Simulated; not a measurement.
# Amorphous In2O3: valence band and core levels, part 3 of 6

How wide do site differences make the core lines of amorphous In2O3? Spin–orbit coupling is left out of the bands throughout.

DFT, LDA, plane-wave PAW, default files, scalar-relativistic.

So far. Step 3 (Dynamics at 3000 K): Beyond half the shortest lattice vector, 3.8 Å, g(r) counts periodic images.

**4. Dynamics at 1650 K**

A short run with the thermostat set to 1650 K, starting from rest and too brief to equilibrate, lets it settle further; the cutoff and mesh are cut down, since only a plausible structure is wanted.

input.yaml

```yaml
crystal:
  lattice:
    - [7.5607904869, 0.0, 0.0]
    - [0.0, 7.5607904869, 0.0]
    - [0.0, 0.0, 7.5607904869]
  atoms:
    - { symbol: In, position: [0.743671671, 0.9722219477, 0.5252897441] }
    - { symbol: In, position: [0.3172996511, 0.2055980766, 0.4268825533] }
    - { symbol: In, position: [0.4332565986, 0.923025911, 0.8661361832] }
    - { symbol: In, position: [0.8751623079, 0.3353514879, 0.3642594762] }
    - { symbol: In, position: [1.0031567094, 0.9058782774, 0.1169173022] }
    - { symbol: In, position: [0.3476496352, 0.5254089249, 0.707452716] }
    - { symbol: In, position: [0.5814401483, 0.6122175424, 0.1917245665] }
    - { symbol: In, position: [0.9826426618, 0.4647489963, 0.9858582331] }
    - { symbol: In, position: [0.2510702095, 0.7627978413, 0.4709264512] }
    - { symbol: In, position: [0.7290152005, 0.6049846546, 0.6720575747] }
    - { symbol: In, position: [0.036563631, 0.1142716328, 0.7286757619] }
    - { symbol: In, position: [0.6404715213, 0.1098724409, 0.0648264733] }
    - { symbol: O, position: [0.5005765498, 0.4918966712, 0.4792256205] }
    - { symbol: O, position: [0.8270627464, 0.2335918051, 0.6100305593] }
    - { symbol: O, position: [0.1468794561, 0.3242512749, 0.2543305718] }
    - { symbol: O, position: [0.4574406061, 0.965164042, 0.5103447127] }
    - { symbol: O, position: [0.2581064581, 0.1342834777, 0.1285024425] }
    - { symbol: O, position: [0.1926773174, 0.7334132239, 0.1908333943] }
    - { symbol: O, position: [0.6602576403, 0.4230888945, 0.8262441674] }
    - { symbol: O, position: [0.6956959094, -0.1189668528, 0.7928215991] }
    - { symbol: O, position: [0.8014256202, 0.7088880118, 0.4062524264] }
    - { symbol: O, position: [0.8284298356, 0.7101291821, 0.0802650753] }
    - { symbol: O, position: [0.3996533164, 0.4832326506, -0.0307889643] }
    - { symbol: O, position: [0.3583879211, 0.7055212948, 0.0735132505] }
    - { symbol: O, position: [0.2531208385, 0.2843913695, 0.688314845] }
    - { symbol: O, position: [0.6981790191, 0.3901509409, 0.1709993708] }
    - { symbol: O, position: [0.9003021594, 0.1758661455, -0.0357306051] }
    - { symbol: O, position: [0.1663670191, 0.8504019039, 0.7507231785] }
    - { symbol: O, position: [0.0567998689, 1.0073281465, 0.4924157878] }
    - { symbol: O, position: [0.7951052251, 1.0533876915, 0.27267762] }
kpoints:
  mp_grid: { grid: [1, 1, 1] }
scf:
  occupations: { method: fermi_dirac, width: 0.1 }
  n_extra_bands: 21
hamiltonian:
  xc: lda
  pseudopotentials: { kind: paw }
output:
  forces: true
basis:
  ecutwfc: 320
md:
  timestep: 1.5
  n_steps: 120
  ensemble: nvt_langevin
  temperature: 1650
  seed: 0
```

Started as:

```bash
$ dft run input.yaml --threads 8 --pin off --max-ram 40960MiB --backend cuda --events-out ev --progress --plain --runs-dir out
```

Numbers of over 12 decimals in the logs are rounded to 6 here.

Log:

```text
[...]
Crystal: 30 atoms, lattice volume = 432.217 Å³
Basis set: ecut = 320 eV, 5575 PW (Γ)
Bands: 153, of which v1, the nominal top of the filled ones, is band 132 counted from 1 (131 counted from 0)
Symmetry: 1 space group operations
k-points: 1
[...]
SCF iter   1: F=—  HF=-75452.243295 eV  |F-HF|=—  |Δ(HF+E_count)|=         —  Δρ=2.96e-2  dr2=2.98e0  ethr=1.77e-3  ⟨swp⟩=6.0  Hψ=536  notcnv=0  defer=2
[...]
SCF iter   2: F=—  HF=-75452.336921 eV  |F-HF|=—  |Δ(HF+E_count)|=   9.36e-2  Δρ=3.13e-2  dr2=3.59e0  ethr=1.13e-3  ⟨swp⟩=3.0  Hψ=324  notcnv=0  defer=7
[...]
SCF iter  16: F=-75451.559132 eV  HF=-75451.559132 eV  |F-HF|=1.07e-8  |Δ(HF+E_count)|=   2.53e-9  Δρ=1.71e-6  dr2=1.25e-8  ethr=1.14e-11  ⟨swp⟩=3.0  Hψ=415  notcnv=0
SCF 1 converged in 16 iterations: F = -75451.559132 eV  dr2 = 1.25e-8
[...]
md step     0: t =     0.00 fs  T =     0.0 K  F+E_penalty+E_count = -75451.55913190 eV  E_kin = 0.000000 eV  (16 SCF iters)
[...]
SCF 2 converged in 9 iterations: F = -75451.582606 eV  dr2 = 5.40e-9
md step     1: t =     1.50 fs  T =    51.7 K  F+E_penalty+E_count = -75451.58260585 eV  E_kin = 0.200493 eV  (9 SCF iters)
[...]
SCF 3 converged in 11 iterations: F = -75451.667875 eV  dr2 = 2.81e-8
md step     2: t =     3.00 fs  T =   127.0 K  F+E_penalty+E_count = -75451.66787505 eV  E_kin = 0.492578 eV  (11 SCF iters)
[... from here on, the SCF cycles and remarks between the steps are left out ...]
md step     4: t =     6.00 fs  T =   327.2 K  F+E_penalty+E_count = -75452.07804700 eV  E_kin = 1.268874 eV  (13 SCF iters)
md step     6: t =     9.00 fs  T =   534.9 K  F+E_penalty+E_count = -75452.69175275 eV  E_kin = 2.074121 eV  (11 SCF iters)
md step     8: t =    12.00 fs  T =   786.1 K  F+E_penalty+E_count = -75453.35889894 eV  E_kin = 3.048476 eV  (10 SCF iters)
md step    10: t =    15.00 fs  T =  1018.4 K  F+E_penalty+E_count = -75453.90222505 eV  E_kin = 3.949236 eV  (14 SCF iters)
md step    12: t =    18.00 fs  T =  1151.6 K  F+E_penalty+E_count = -75454.23414521 eV  E_kin = 4.465834 eV  (10 SCF iters)
md step    14: t =    21.00 fs  T =  1280.9 K  F+E_penalty+E_count = -75454.33353971 eV  E_kin = 4.966883 eV  (10 SCF iters)
md step    16: t =    24.00 fs  T =  1487.0 K  F+E_penalty+E_count = -75454.18406088 eV  E_kin = 5.766339 eV  (9 SCF iters)
md step    18: t =    27.00 fs  T =  1382.1 K  F+E_penalty+E_count = -75453.75697702 eV  E_kin = 5.359617 eV  (10 SCF iters)
md step    20: t =    30.00 fs  T =  1288.3 K  F+E_penalty+E_count = -75453.37788891 eV  E_kin = 4.995817 eV  (13 SCF iters)
md step    22: t =    33.00 fs  T =  1371.8 K  F+E_penalty+E_count = -75453.49431795 eV  E_kin = 5.319460 eV  (11 SCF iters)
md step    24: t =    36.00 fs  T =  1412.1 K  F+E_penalty+E_count = -75453.98058872 eV  E_kin = 5.475655 eV  (10 SCF iters)
md step    26: t =    39.00 fs  T =  1442.6 K  F+E_penalty+E_count = -75454.47313750 eV  E_kin = 5.594086 eV  (10 SCF iters)
md step    28: t =    42.00 fs  T =  1613.6 K  F+E_penalty+E_count = -75454.80544845 eV  E_kin = 6.257035 eV  (11 SCF iters)
md step    29: t =    43.50 fs  T =  1597.8 K  F+E_penalty+E_count = -75454.92372462 eV  E_kin = 6.196094 eV  (9 SCF iters)
md step    30: t =    45.00 fs  T =  1669.2 K  F+E_penalty+E_count = -75455.01873240 eV  E_kin = 6.472874 eV  (13 SCF iters)
md step    31: t =    46.50 fs  T =  1777.1 K  F+E_penalty+E_count = -75455.09892701 eV  E_kin = 6.891209 eV  (9 SCF iters)
md step    32: t =    48.00 fs  T =  1720.7 K  F+E_penalty+E_count = -75455.18488149 eV  E_kin = 6.672672 eV  (9 SCF iters)
md step    33: t =    49.50 fs  T =  1685.0 K  F+E_penalty+E_count = -75455.27777951 eV  E_kin = 6.534092 eV  (9 SCF iters)
md step    34: t =    51.00 fs  T =  1767.1 K  F+E_penalty+E_count = -75455.36916123 eV  E_kin = 6.852605 eV  (10 SCF iters)
md step    35: t =    52.50 fs  T =  1792.7 K  F+E_penalty+E_count = -75455.44833386 eV  E_kin = 6.951891 eV  (10 SCF iters)
md step    36: t =    54.00 fs  T =  1821.7 K  F+E_penalty+E_count = -75455.49061879 eV  E_kin = 7.064206 eV  (8 SCF iters)
md step    37: t =    55.50 fs  T =  1793.8 K  F+E_penalty+E_count = -75455.49161065 eV  E_kin = 6.956110 eV  (10 SCF iters)
md step    38: t =    57.00 fs  T =  1815.0 K  F+E_penalty+E_count = -75455.46332782 eV  E_kin = 7.038234 eV  (8 SCF iters)
md step    39: t =    58.50 fs  T =  1708.7 K  F+E_penalty+E_count = -75455.39282861 eV  E_kin = 6.625825 eV  (8 SCF iters)
md step    40: t =    60.00 fs  T =  1706.9 K  F+E_penalty+E_count = -75455.27455751 eV  E_kin = 6.619205 eV  (12 SCF iters)
md step    41: t =    61.50 fs  T =  1659.1 K  F+E_penalty+E_count = -75455.11545949 eV  E_kin = 6.433780 eV  (7 SCF iters)
md step    42: t =    63.00 fs  T =  1515.6 K  F+E_penalty+E_count = -75454.93243373 eV  E_kin = 5.877040 eV  (8 SCF iters)
md step    43: t =    64.50 fs  T =  1541.7 K  F+E_penalty+E_count = -75454.77389781 eV  E_kin = 5.978426 eV  (7 SCF iters)
md step    44: t =    66.00 fs  T =  1414.9 K  F+E_penalty+E_count = -75454.69668540 eV  E_kin = 5.486617 eV  (9 SCF iters)
md step    45: t =    67.50 fs  T =  1307.4 K  F+E_penalty+E_count = -75454.70537935 eV  E_kin = 5.069902 eV  (7 SCF iters)
md step    46: t =    69.00 fs  T =  1268.0 K  F+E_penalty+E_count = -75454.75445476 eV  E_kin = 4.916889 eV  (8 SCF iters)
md step    47: t =    70.50 fs  T =  1291.7 K  F+E_penalty+E_count = -75454.80753192 eV  E_kin = 5.008941 eV  (7 SCF iters)
[...]
SCF iter   1: F=—  HF=-75454.819462 eV  |F-HF|=—  |Δ(HF+E_count)|=         —  Δρ=5.80e-4  dr2=4.18e-4  ethr=2.10e-6  ⟨swp⟩=3.0  Hψ=398  notcnv=0  defer=5
[...]
SCF iter   2: F=—  HF=-75454.819098 eV  |F-HF|=—  |Δ(HF+E_count)|=   3.63e-4  Δρ=3.15e-4  dr2=4.62e-4  ethr=1.58e-7  ⟨swp⟩=2.0  Hψ=308  notcnv=0  defer=5
[...]
SCF iter   7: F=-75454.820001 eV  HF=-75454.820001 eV  |F-HF|=7.19e-9  |Δ(HF+E_count)|=   9.94e-9  Δρ=1.53e-6  dr2=9.11e-9  ethr=1.14e-11  ⟨swp⟩=4.0  Hψ=470  notcnv=0
SCF 49 converged in 7 iterations: F = -75454.820001 eV  dr2 = 9.11e-9
md step    48: t =    72.00 fs  T =  1450.2 K  F+E_penalty+E_count = -75454.82000148 eV  E_kin = 5.623527 eV  (7 SCF iters)
[...]
```

It took 23 s on 1 × NVIDIA GB200 with 8 threads of Arm Neoverse V2, shared host; peak memory 1 GiB; 42 s of CPU time.

The trajectory, sampled:

```csv
time (fs),T (K),potential (meV/atom)
0.0,0,0.0
12.0,786,-60.0
24.0,1487,-87.5
36.0,1412,-80.7
48.0,1721,-120.9
60.0,1707,-123.8
72.0,1450,-108.7
84.0,1727,-114.6
96.0,1693,-130.2
108.0,1768,-142.5
120.0,1456,-127.5
132.0,1539,-146.2
144.0,1871,-203.3
156.0,1920,-201.7
168.0,1905,-240.6
180.0,1832,-269.5
```

Mean square displacement at the end: In 0.23 Å², O 0.51 Å².

Positions (Å) and forces (eV/Å) at 180.0 fs:

```xyz
30
Lattice="7.561 0.000 0.000 0.000 7.561 0.000 0.000 0.000 7.561" Properties=species:S:1:pos:R:3:forces:R:3 pbc="T T T"
In    5.412    7.352    3.663    1.746    2.625   -1.813
In    2.326    1.664    2.934   -1.421    1.285   -1.901
In    3.532    6.722    6.309   -0.680    1.375    0.496
In    7.112    2.763    2.666   -0.924   -1.844    1.102
In    7.553    7.048    1.076    0.714   -1.614   -0.127
In    2.826    4.023    5.524   -0.546   -1.843    1.729
In    5.140    5.152    1.256   -1.159   -1.528    0.693
In    7.331    3.127    7.336    1.598    0.720    1.798
In    2.111    5.955    3.402    0.299    0.463    0.586
In    5.750    4.590    4.844    0.760   -2.567    0.639
In    0.605    0.807    5.440   -1.033    0.241   -0.098
In    4.575    1.779    0.047   -1.081   -0.018   -0.788
O     3.943    4.605    3.851   -1.789    0.480   -0.230
O     6.413    1.556    4.259    0.806   -0.230   -0.076
O     1.203    2.764    1.455   -0.071   -0.287    0.809
O     3.486    7.908    3.723   -0.883   -1.437    1.088
O     2.775    0.883   -0.345    0.725   -0.911   -1.268
O     2.122    6.407    1.546    0.682    0.392   -3.336
O     5.694    3.051    6.247    0.041    0.657   -1.285
O     5.516   -1.085    5.380   -0.813    0.519    2.730
O     6.589    4.639    3.021    0.070    1.833    0.272
O     6.930    5.206    0.326    0.600   -0.579   -0.899
O     3.492    3.611   -0.118   -0.350    0.457   -1.756
O     3.073    5.632    0.528   -0.305    0.107    1.636
O     1.492    2.672    4.661   -0.007   -0.587   -0.332
O     5.334    2.822    1.497    1.670    1.179    1.256
O     7.324    0.983   -0.146   -0.168    1.467   -2.771
O     1.689    5.937    5.358    0.549    0.294    0.823
O     0.408    7.521    2.975    1.932    0.390    2.234
O     5.548    7.335    1.675   -0.962   -1.040   -1.209
```

From the last frames. Pair distribution g(r) against r; read off at these points:

| r (Å) | O–O | O–In | In–In |
| --- | --- | --- | --- |
| 0.03 | 0 | 0 | 0 |
| 0.17 | 0 | 0 | 0 |
| 0.30 | 0 | 0 | 0 |
| 0.43 | 0 | 0 | 0 |
| 0.63 | 0 | 0 | 0 |
| 0.76 | 0 | 0 | 0 |
| 0.89 | 0 | 0 | 0 |
| 1.03 | 0 | 0 | 0 |
| 1.16 | 0 | 0 | 0 |
| 1.29 | 0 | 0 | 0 |
| 1.42 | 0 | 0 | 0 |
| 1.55 | 0.664 | 0 | 0 |
| 1.75 | 0 | 0 | 0 |
| 1.89 | 0 | 1.78 | 0 |
| 2.02 | 0 | 5.17 | 0 |
| 2.15 | 0.434 | 3.51 | 0 |
| 2.28 | 0 | 2.19 | 0 |
| 2.41 | 0 | 0.516 | 0 |
| 2.55 | 0.742 | 0.788 | 0 |
| 2.75 | 1.06 | 0.0798 | 0 |
| 2.81 | 1.88 | 0.266 | 0 |
| 2.88 | 1.31 | 0.727 | 0.218 |
| 2.94 | 2.36 | 0.312 | 2.29 |
| 3.01 | 1.33 | 0.432 | 2.09 |
| 3.14 | 2.32 | 0.914 | 1.74 |
| 3.27 | 1.61 | 1.32 | 1.85 |
| 3.41 | 1.07 | 0.803 | 1.71 |
| 3.54 | 1.70 | 0.312 | 3.03 |
| 3.74 | 1.72 | 0.689 | 0.646 |
| 3.87 | 1.21 | 1.35 | 1.27 |
| 4.00 | 0.651 | 0.507 | 0 |
| 4.13 | 0.657 | 0.774 | 1.37 |
| 4.27 | 0.859 | 1.35 | 0.694 |
| 4.40 | 0.725 | 1.31 | 1.26 |
| 4.53 | 0.469 | 0.952 | 0.879 |
| 4.66 | 0.609 | 1.24 | 0.539 |
| 4.86 | 0.950 | 1.64 | 1.30 |
| 4.99 | 1.14 | 1.30 | 1.12 |
| 5.13 | 1.01 | 0.755 | 0.412 |
| 5.26 | 0.928 | 0.935 | 1.57 |

Beyond half the shortest lattice vector, 3.8 Å, g(r) counts periodic images.

Numbers from this step:

```yaml
free_energy: -75459.6432 eV
energy_at_zero_smearing: -75459.6413 eV
smearing_term_ts: 0.003644 eV
fermi_energy: 8.744 eV
gap_by_band_count: 1.382 eV
```

(Continued in part 4 of 6.)

[Logs are printed without paths, hosts, clocks, repeated set-up lines and the standing remarks that a program may print on its own settings, such as how far it seeks lower states.]

[Hosts, paths, dates, database ids (printed as entryN), source tags and the programs' standing remarks are cut or masked in the printed files.]

[Maps of the electrostatic potential energy from the program leave out the sawtooth potential of an applied field or a dipole correction, so their vacuum need not be flat; work functions include it.]
